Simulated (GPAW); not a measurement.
## Ti2NCl2 MXene monolayer: simulated STM images

Aim: Tersoff-Hamann images of Ti2NCl2 MXene monolayer at several biases.

Method: GPAW, PAW setups; layer in a repeated cell with vacuum, relaxation of atoms and in-plane cell, in the first sound run; inputs show where later runs differ, in GPAW 26.7.0.

**1. The starting structure**

The cell holds 5 atoms: 2 Cl, 2 Ti and 1 N. Cell: a = 3.029 Å, b = 3.029 Å, c = 19.851 Å, α = 90.0°, β = 90.0°, γ = 120.0°. Vacuum lies along c.

Structure file:

```cif
data_structure
_symmetry_space_group_name_H-M 'P 1'
_symmetry_Int_Tables_number 1
_cell_length_a 3.0287
_cell_length_b 3.0287
_cell_length_c 19.8507
_cell_angle_alpha 90.000
_cell_angle_beta 90.000
_cell_angle_gamma 120.000
_cell_volume 157.70
loop_
_atom_site_label
_atom_site_type_symbol
_atom_site_fract_x
_atom_site_fract_y
_atom_site_fract_z
_atom_site_occupancy
Cl1 Cl 0.33333 0.66667 0.35263 1
Ti2 Ti 0.66667 0.33333 0.43980 1
N3 N 0.00000 0.00000 0.50000 1
Ti4 Ti 0.33333 0.66667 0.56020 1
Cl5 Cl 0.66667 0.33333 0.64737 1
```

**2. Relaxing the atoms**

The atoms are relaxed first, since the surface dipole, and with it the work function, follows the positions of the outer layers.

run.py reads:

```python
import json
import numpy as np
from ase import Atoms
from ase.filters import FrechetCellFilter
from ase.optimize import BFGS
from gpaw import GPAW, PW

slab = Atoms(
    ['Cl', 'Ti', 'N', 'Ti', 'Cl'],
    positions=[
        [-0.00000, 1.74864, 7.00000],
        [1.51437, 0.87432, 8.73027],
        [0.00000, 0.00000, 9.92533],
        [-0.00000, 1.74864, 11.12039],
        [1.51437, 0.87432, 12.85067]],
    cell=[[3.02874, 0.0, 0.0], [-1.51437, 2.62297, 0.0], [0.0, 0.0, 19.8507]],
    pbc=[True, True, True])

slab.calc = GPAW(mode=PW(600), xc='PBE', kpts={'size': (12, 12, 1), 'gamma': True},
                 occupations={'name': 'fermi-dirac', 'width': 0.05}, nbands='160%',
                 convergence={'density': 1e-05}, maxiter=200,
                 symmetry={'tolerance': 1e-3}, txt='slab.txt')
result = {}
# The in-plane cell is free; stress needs a cell that repeats along all three vectors
path = []
opt = BFGS(FrechetCellFilter(slab, mask=[1, 1, 0, 0, 0, 1]), maxstep=0.2)
opt.attach(lambda: path.append((slab.get_potential_energy(), slab.positions.tolist(), slab.get_forces().tolist())))
result['relaxed'] = bool(opt.run(fmax=0.02, steps=45))
result['path'] = path
result['cell'] = slab.cell.tolist()
print('in-plane lattice', slab.cell.cellpar().round(4)[[0, 1, 5]])
energy = slab.get_potential_energy()
fermi = slab.calc.get_fermi_level()
v = slab.calc.get_electrostatic_potential().mean((0, 1)) - fermi
n = slab.calc.get_pseudo_density().mean((0, 1))
L = slab.cell[2, 2]
z = np.arange(len(v)) * L / len(v)
low, high = slab.positions[:, 2].min(), slab.positions[:, 2].max()
below, above = np.interp([low - 4.8, high + 4.8], z, v)
slopes = [np.interp(x, z, np.gradient(v, z)) for x in (low - 4.8, high + 4.8)]
eps = np.array([[slab.calc.get_eigenvalues(k, s) for k in range(len(slab.calc.get_ibz_k_points()))]
                for s in range(slab.calc.get_number_of_spins())]) - fermi
top, bottom = eps[eps < 0].max(), eps[eps > 0].min()
dipole = slab.get_dipole_moment()[2]
print(f'energy {energy:.4f} eV, Fermi level {fermi:.4f} eV, dipole {dipole:.5f} e A')
print(f'potential 4.8 A off the faces, from the Fermi level: lower {below:.4f} eV, upper {above:.4f} eV')
print(f'slope of the potential there: lower {slopes[0]:.5f}, upper {slopes[1]:.5f} eV/A')
print(f'nearest levels on the mesh: {top:.4f} and {bottom:.4f} eV')
print('magnetic moment', round(slab.get_magnetic_moment(), 3))
result.update(energy=energy, fermi=fermi, dipole=dipole, below=below, above=above, slopes=slopes, edges=[top, bottom],
              z=z.tolist(), v=v.tolist(), n=n.tolist(), positions=slab.positions.tolist(),
              forces=slab.get_forces(apply_constraint=False).tolist(), moments=slab.get_magnetic_moments().tolist())
json.dump(result, open('result.json', 'w'))
```

The run is started by

```console
$ OMP_NUM_THREADS=1 OPENBLAS_NUM_THREADS=1 python run.py
```

The log of the run:

```text
Step          Energy          fmax
BFGS:    0      -32.771370        1.581497
BFGS:    1      -32.865040        0.978903
BFGS:    2      -33.019615        0.763954
BFGS:    3      -33.088241        0.805960
BFGS:    4      -33.314603        0.803507
BFGS:    5      -33.385876        0.647688
BFGS:    6      -33.418100        0.383683
BFGS:    7      -33.426346        0.240247
BFGS:    8      -33.428740        0.286998
BFGS:    9      -33.430937        0.181866
BFGS:   10      -33.430608        0.047041
BFGS:   11      -33.430669        0.002470
in-plane lattice [  3.2105   3.2105 120.    ]
energy -33.4221 eV, Fermi level 1.0988 eV, dipole -0.00057 e A
potential 4.8 A off the faces, from the Fermi level: lower 4.2914 eV, upper 4.2942 eV
slope of the potential there: lower -0.00084, upper -0.00034 eV/A
nearest levels on the mesh: -0.0207 and 0.0080 eV
magnetic moment 0.0
```

It took 8.2 min on 1 thread of INTEL XEON PLATINUM 8581C at 2.30GHz (Emerald Rapids), shared host; peak memory 0.85 GiB.

This run has no spin polarisation, although Ti can carry a moment.

Numbers from this step:

- dipole along the normal: -5.67e-4 e·Å
- levels nearest the Fermi level on the mesh: -0.02065, 0.007971 eV from the Fermi level

The electrostatic potential energy of an electron (without an applied field's), less the Fermi level, planar mean oscillates, so the rows of the table below give means over windows of 1.49 Å about each position, cut where the curve ends. Its maxima inside the range that stand out by 2 % of the span (Å: eV): 8.0: -4.10, 9.5: -9.68, 10.3: -9.68, 11.8: -4.09. Its minima: 7.2: -19.3, 8.9: -17.1, 9.9: -14.4, 10.9: -17.1, 12.7: -19.3.

Electrostatic potential energy of an electron (without an applied field's), less the Fermi level, planar mean against z; means over each step:

```tsv
z (Å)	electrostatic potential energy of an electron (without an applied field's), less the Fermi level, planar mean (eV)
0.74	4.29
2.23	4.29
3.72	4.29
5.21	4.15
6.70	-6.62
8.19	-9.38
9.68	-12.3
11.17	-11.3
12.66	-9.98
14.15	3.58
15.64	4.29
17.13	4.29
18.62	4.29
```

The pseudo valence density, planar mean oscillates, so the rows of the table below give means over windows of 1.49 Å about each position, cut where the curve ends. Its maxima inside the range that stand out by 2 % of the span (Å: e/Å³): 7.4: 0.558, 8.9: 1.41, 10.9: 1.41, 12.4: 0.558. Its minima: 8.1: 0.333, 9.6: 0.718, 11.7: 0.333.

Table of pseudo valence density, planar mean by z; means over each step:

```tsv
z (Å)	pseudo valence density, planar mean (e/Å³)
3.72	5.7e-5
5.21	0.00911
6.70	0.347
8.19	0.661
9.68	0.849
11.17	0.856
12.66	0.465
14.15	0.0470
15.64	2.9e-4
17.13	2.3e-6
```

The relaxation lowered the energy of the cell by 0.658 eV (energies extrapolated to zero smearing; the optimiser's log prints free energies). The largest force left on a free atom is 0.0025 eV/Å.

**3. The slab's potential**

With the geometry fixed, the planar mean of the potential gives the vacuum level on each side.

This step: GPAW, PAW setups; slab in vacuum (GPAW 26.7.0).

The cell differs from the one that the last finished run ended in (c 19.851 → 19.436 Å).

run.py reads:

```python
import json
import numpy as np
from ase import Atoms
from ase.dft.stm import STM
from gpaw import GPAW, PW

slab = Atoms(
    ['Cl', 'Ti', 'N', 'Ti', 'Cl'],
    positions=[
        [-0.00000, 1.85358, 7.00000],
        [1.60525, 0.92679, 8.69185],
        [-0.00000, 0.00000, 9.71821],
        [-0.00000, 1.85358, 10.74458],
        [1.60525, 0.92679, 12.43644]],
    cell=[[3.2105, -0.0, 0.0], [-1.60525, 2.78038, 0.0], [0.0, 0.0, 19.4364]],
    pbc=[True, True, False])

slab.calc = GPAW(mode=PW(500), xc='PBE', kpts={'size': (12, 12, 1), 'gamma': True},
                 occupations={'name': 'fermi-dirac', 'width': 0.05}, nbands='160%',
                 convergence={'density': 1e-05}, maxiter=200,
                 poissonsolver={'dipolelayer': 'xy'},
                 symmetry={'tolerance': 1e-3}, txt='slab.txt')
result = {}
energy = slab.get_potential_energy()
fermi = slab.calc.get_fermi_level()
v = slab.calc.get_electrostatic_potential().mean((0, 1)) - fermi
n = slab.calc.get_pseudo_density().mean((0, 1))
L = slab.cell[2, 2]
z = np.arange(len(v)) * L / len(v)
low, high = slab.positions[:, 2].min(), slab.positions[:, 2].max()
below, above = np.interp([low - 4.8, high + 4.8], z, v)
slopes = [np.interp(x, z, np.gradient(v, z)) for x in (low - 4.8, high + 4.8)]
eps = np.array([[slab.calc.get_eigenvalues(k, s) for k in range(len(slab.calc.get_ibz_k_points()))]
                for s in range(slab.calc.get_number_of_spins())]) - fermi
top, bottom = eps[eps < 0].max(), eps[eps > 0].min()
dipole = slab.get_dipole_moment()[2]
print(f'energy {energy:.4f} eV, Fermi level {fermi:.4f} eV, dipole {dipole:.5f} e A')
print(f'potential 4.8 A off the faces, from the Fermi level: lower {below:.4f} eV, upper {above:.4f} eV')
print(f'slope of the potential there: lower {slopes[0]:.5f}, upper {slopes[1]:.5f} eV/A')
print(f'nearest levels on the mesh: {top:.4f} and {bottom:.4f} eV')
print('magnetic moment', round(slab.get_magnetic_moment(), 3))
result.update(energy=energy, fermi=fermi, dipole=dipole, below=below, above=above, slopes=slopes, edges=[top, bottom],
              z=z.tolist(), v=v.tolist(), n=n.tolist(), positions=slab.positions.tolist(),
              forces=slab.get_forces(apply_constraint=False).tolist(), moments=slab.get_magnetic_moments().tolist())

# Images need the states of the whole zone, up to time reversal
slab.calc = slab.calc.fixed_density(symmetry={'point_group': False}, txt='states.txt', nbands='280%',
                                    convergence={'bands': 'CBM+2.3'})
stm = STM(slab)
result['stm'] = []
for bias in [-1.5, 2.0]:
    height = high + 3.5
    current = stm.get_averaged_current(bias, height)
    x, y, h = stm.scan(bias, current)
    i, f = divmod(height / L * stm.ldos.shape[2], 1)
    I = abs((1 - f) * stm.ldos[:, :, int(i)] + f * stm.ldos[:, :, int(i) + 1])
    print(f'bias {bias} V: mean current at 3.5 A {current:.4e}, corrugation {np.ptp(h):.4f} A')
    result['stm'].append(dict(bias=bias, current=current, h=(h - high).tolist(), I=I.tolist()))
json.dump(result, open('result.json', 'w'))
```

The log of the run:

```text
energy -32.9424 eV, Fermi level 1.2150 eV, dipole 0.00055 e A
potential 4.8 A off the faces, from the Fermi level: lower 4.2998 eV, upper 4.2888 eV
slope of the potential there: lower -0.00030, upper 0.00030 eV/A
nearest levels on the mesh: -0.0215 and 0.0083 eV
magnetic moment 0.0
bias -1.5 V: mean current at 3.5 A 1.7829e-06, corrugation 0.1720 A
bias 2.0 V: mean current at 3.5 A 3.0218e-05, corrugation 0.0435 A
```

It took 2.7 min on 1 thread; peak memory 0.71 GiB.

Numbers from this step:

```yaml
dipole_along_the_normal: 5.46e-4 e·Å
levels_nearest_the_fermi_level_on_the_mesh: -0.02154, 0.008332 eV from the Fermi level
upper_work_function: 4.289 eV
lower_work_function: 4.300 eV
corrugation_minus_1p5: 0.1720 Å
corrugation_2: 0.04350 Å
```

The electrostatic potential energy of an electron (without an applied field's), less the Fermi level, planar mean oscillates, so the rows of the table below give means over windows of 1.57 Å about each position, cut where the curve ends. Its maxima inside the range that stand out by 2 % of the span (Å: eV): 7.8: -4.06, 9.3: -9.76, 10.1: -9.76, 11.7: -4.06. Its minima: 7.0: -19.3, 8.7: -17.2, 9.7: -14.5, 10.7: -17.2, 12.4: -19.3.

Table of electrostatic potential energy of an electron (without an applied field's), less the Fermi level, planar mean by z; means over each step:

```tsv
z (Å)	electrostatic potential energy of an electron (without an applied field's), less the Fermi level, planar mean (eV)
0.79	4.30
2.35	4.30
3.92	4.30
5.49	3.50
7.06	-9.81
8.63	-11.7
10.20	-13.3
11.77	-10.1
13.34	-1.02
14.91	4.26
16.48	4.29
18.05	4.29
```

The pseudo valence density, planar mean oscillates, so the rows of the table below give means over windows of 1.48 Å about each position, cut where the curve ends. Its maxima inside the range that stand out by 2 % of the span (Å: e/Å³): 7.2: 0.555, 8.7: 1.41, 10.7: 1.41, 12.2: 0.555. Its minima: 8.0: 0.345, 10.0: 0.722, 11.5: 0.345.

Table of pseudo valence density, planar mean by z; means over each step:

```tsv
z (Å)	pseudo valence density, planar mean (e/Å³)
3.70	1.0e-4
5.18	0.0165
6.66	0.400
8.14	0.738
9.62	0.802
11.10	0.818
12.58	0.448
14.06	0.0324
15.54	2.0e-4
17.02	1.9e-6
```

Tip height over the top atom over a1 and a2. Sample bias -1.5 V, constant current at the mean current 3.5 Å over the top atom.

Ten even steps from '_' (3.40 Å) to '@' (3.58 Å):
```
******++++====--------====++++******
****++++==--::::::::::--==++++******
**++++==::::........::::==++++******
**++==::......__......::==++****##**
++==--::....____....::--==++**####**
++==::....______....::==++**######**
++--::..________..::--++**##%%%%##**
==--::..........::--==**%%%%%%%%%%**
==--::........::--==**%%%%@@@@%%%%**
==--::::..::::--==**%%%%@@@@@@%%%%**
++==--::::--==++**%%%%@@@@@@@@%%%%**
++==========++**%%%%@@@@@@@@@@%%%%**
++++++++++++**##%%@@@@@@@@@@@@%%##**
**++++++****##%%%%@@@@@@@@@@%%%%##**
**********####%%%%%%%%%%%%%%%%####**
********########%%%%%%%%%%########**
************************************
**********++++++======++++++********
```
Columns: a1 from 0 to 0.944; rows upwards: a2 from 0 to 0.944.

Local density of states summed over the bias window over a1 and a2. Sample bias -1.5 V, constant height 3.5 Å over the top atom.

Ten even steps from '_' (1.42 × 1e-6 arbitrary) to '@' (2.12 × 1e-6 arbitrary):
```
******++====----::::----====++******
****++==--::....__....::--==++******
**++==--::..________..::--==++******
++==--::..__________..::--==++******
++==::..____________..::==++**####**
++--..______________..--++**##%%##**
++--..____________..--++**##%%%%##**
==::______________::==**##%%%%%%##**
--::..________..::--**##%%@@@@%%##**
==--..........--==**##%%@@@@@@%%##**
++--::::::::--++**##%%@@@@@@@@%%##**
++==------==++**##%%@@@@@@@@@@%%##**
++========++**##%%@@@@@@@@@@@@%%##**
++++++++++**##%%%%@@@@@@@@@@%%%%##**
**********##%%%%%%%%%%%%%%%%%%%%##**
**********######################****
************************************
********++++++++==--==++++++++******
```
Columns: a1 from 0 to 0.944; rows upwards: a2 from 0 to 0.944.

Tip height over the top atom over a1 and a2. Sample bias 2 V, constant current at the mean current 3.5 Å over the top atom.

Values in Å, 12 rows by 16 columns, each cell a mean:
```
3.500 3.498 3.496 3.495 3.493 3.491 3.489 3.489 3.489 3.489 3.491 3.494 3.495 3.497 3.499 3.501
3.498 3.496 3.492 3.488 3.484 3.484 3.486 3.487 3.484 3.483 3.486 3.491 3.494 3.497 3.499 3.500
3.499 3.494 3.487 3.481 3.480 3.482 3.484 3.483 3.480 3.481 3.487 3.495 3.499 3.501 3.502 3.501
3.499 3.492 3.485 3.482 3.482 3.481 3.482 3.482 3.482 3.486 3.493 3.501 3.505 3.506 3.506 3.504
3.497 3.489 3.487 3.485 3.483 3.482 3.485 3.487 3.488 3.494 3.504 3.511 3.515 3.515 3.513 3.507
3.495 3.489 3.486 3.483 3.481 3.482 3.486 3.489 3.494 3.503 3.513 3.519 3.522 3.520 3.515 3.505
3.496 3.490 3.485 3.481 3.482 3.486 3.492 3.499 3.507 3.515 3.520 3.522 3.522 3.519 3.513 3.505
3.499 3.493 3.489 3.487 3.491 3.496 3.503 3.511 3.518 3.521 3.522 3.522 3.522 3.520 3.515 3.507
3.499 3.495 3.494 3.495 3.499 3.504 3.511 3.518 3.523 3.522 3.522 3.522 3.522 3.518 3.512 3.505
3.498 3.497 3.497 3.498 3.502 3.506 3.512 3.518 3.521 3.519 3.520 3.520 3.517 3.511 3.505 3.501
3.500 3.500 3.500 3.500 3.502 3.505 3.509 3.511 3.510 3.509 3.511 3.511 3.507 3.503 3.501 3.500
3.502 3.501 3.499 3.499 3.500 3.501 3.501 3.500 3.498 3.499 3.501 3.502 3.501 3.499 3.499 3.501
```
Columns: a1 from 0 to 0.944; rows upwards: a2 from 0 to 0.944.

Local density of states summed over the bias window over a1 and a2. Sample bias 2 V, constant height 3.5 Å over the top atom.

Ten even steps from '_' (2.91 × 1e-5 arbitrary) to '@' (3.16 × 1e-5 arbitrary):
```
====--------::::::::::::--------====
==----::::..............::::----====
----::..______....______..::----====
==--::________..________::--========
==--..________________..--====++++==
==::..______________..::==++******++
--::......____......::--++########++
--::....______....::--++##%%%%%%##++
--::..________..::--++##@@@@@@@@##++
--::..______..::--++**%%@@@@@@%%**++
--::..____..::--++##%%@@@@@@@@%%##++
==--::..::--==++##@@@@@@@@@@@@@@##++
==--::::--==++##%%@@@@@@@@@@@@%%##++
==------====**##%%@@@@@@@@@@%%##**==
--------==++**##%%@@%%%%@@%%##**++==
==========++**######**######**++====
============++++++++++++++++========
======--======----------======--====
```
Columns: a1 from 0 to 0.944; rows upwards: a2 from 0 to 0.944.

The potential is flat to 3.0e-4 eV/Å where it is read, so the vacuum is wide enough.

**4. A changed run**

One more run, with changed settings.

Changes to run.py since step 3:

```diff
@@ -3,3 +3,2 @@
 from ase import Atoms
-from ase.dft.stm import STM
 from gpaw import GPAW, PW
@@ -18,4 +17,4 @@
 slab.calc = GPAW(mode=PW(500), xc='PBE', kpts={'size': (12, 12, 1), 'gamma': True},
-                 occupations={'name': 'fermi-dirac', 'width': 0.05}, nbands='160%',
-                 convergence={'density': 1e-05}, maxiter=200,
+                 occupations={'name': 'fermi-dirac', 'width': 0.05}, nbands='100%',
+                 convergence={'density': 1e-05}, maxiter=50,
                  poissonsolver={'dipolelayer': 'xy'},
@@ -44,16 +43,2 @@
               forces=slab.get_forces(apply_constraint=False).tolist(), moments=slab.get_magnetic_moments().tolist())
-
-# Images need the states of the whole zone, up to time reversal
-slab.calc = slab.calc.fixed_density(symmetry={'point_group': False}, txt='states.txt', nbands='280%',
-                                    convergence={'bands': 'CBM+2.3'})
-stm = STM(slab)
-result['stm'] = []
-for bias in [-1.5, 2.0]:
-    height = high + 3.5
-    current = stm.get_averaged_current(bias, height)
-    x, y, h = stm.scan(bias, current)
-    i, f = divmod(height / L * stm.ldos.shape[2], 1)
-    I = abs((1 - f) * stm.ldos[:, :, int(i)] + f * stm.ldos[:, :, int(i) + 1])
-    print(f'bias {bias} V: mean current at 3.5 A {current:.4e}, corrugation {np.ptp(h):.4f} A')
-    result['stm'].append(dict(bias=bias, current=current, h=(h - high).tolist(), I=I.tolist()))
 json.dump(result, open('result.json', 'w'))
```

The log of the run:

```text
energy -32.9416 eV, Fermi level 1.2254 eV, dipole 0.00055 e A
potential 4.8 A off the faces, from the Fermi level: lower 4.2888 eV, upper 4.2779 eV
slope of the potential there: lower -0.00030, upper 0.00030 eV/A
nearest levels on the mesh: -0.0454 and 0.0002 eV
magnetic moment 0.0
```

It took 43 s on 1 thread; peak memory 0.23 GiB.

The run finished. A setting was moved off its sound value on purpose, so it serves as a test and not as the result.

The fault put into the input: too few bands (nbands = "100 % of the filled bands").

Side by side:

```tsv
quantity	this run	sound run	difference
upper work function (eV)	4.2779	4.2888	-0.0110
lower work function (eV)	4.2888	4.2998	-0.0110
```

**5. What came out**

* work function, upper and lower face: 4.289 and 4.300 eV
* dipole along the normal: 5.5e-4 e Å
* corrugation at -1.5 V: 0.172 Å
* corrugation at 2 V: 0.0435 Å

The corrugation at constant current is largest at -1.5 V, where the tip height varies by 0.17 Å over the cell. Negative sample bias images filled states, positive bias empty ones. The images are of Tersoff-Hamann type: an s-wave tip, no tip-sample forces, heights closer than in a microscope. The starting lattice was a guess from atomic radii; the relaxation moved it by 6 %. The small printed dipole stands for a step of -11 meV from the lower to the upper face, and the probes find -11 meV; values this small are near the numerical noise of both. The cell holds an odd number of electrons, so without spin polarisation it must come out metallic and without a moment, whatever its true state. The layer's cell and atoms come from the relaxation; spin-orbit coupling and temperature are left out.

[Logs are printed without paths, hosts, clocks, repeated set-up lines and the standing remarks that a program may print on its own settings, such as how far it seeks lower states.]

[Hosts, paths, dates, database ids (printed as entryN), source tags and the programs' standing remarks are cut or masked in the printed files.]
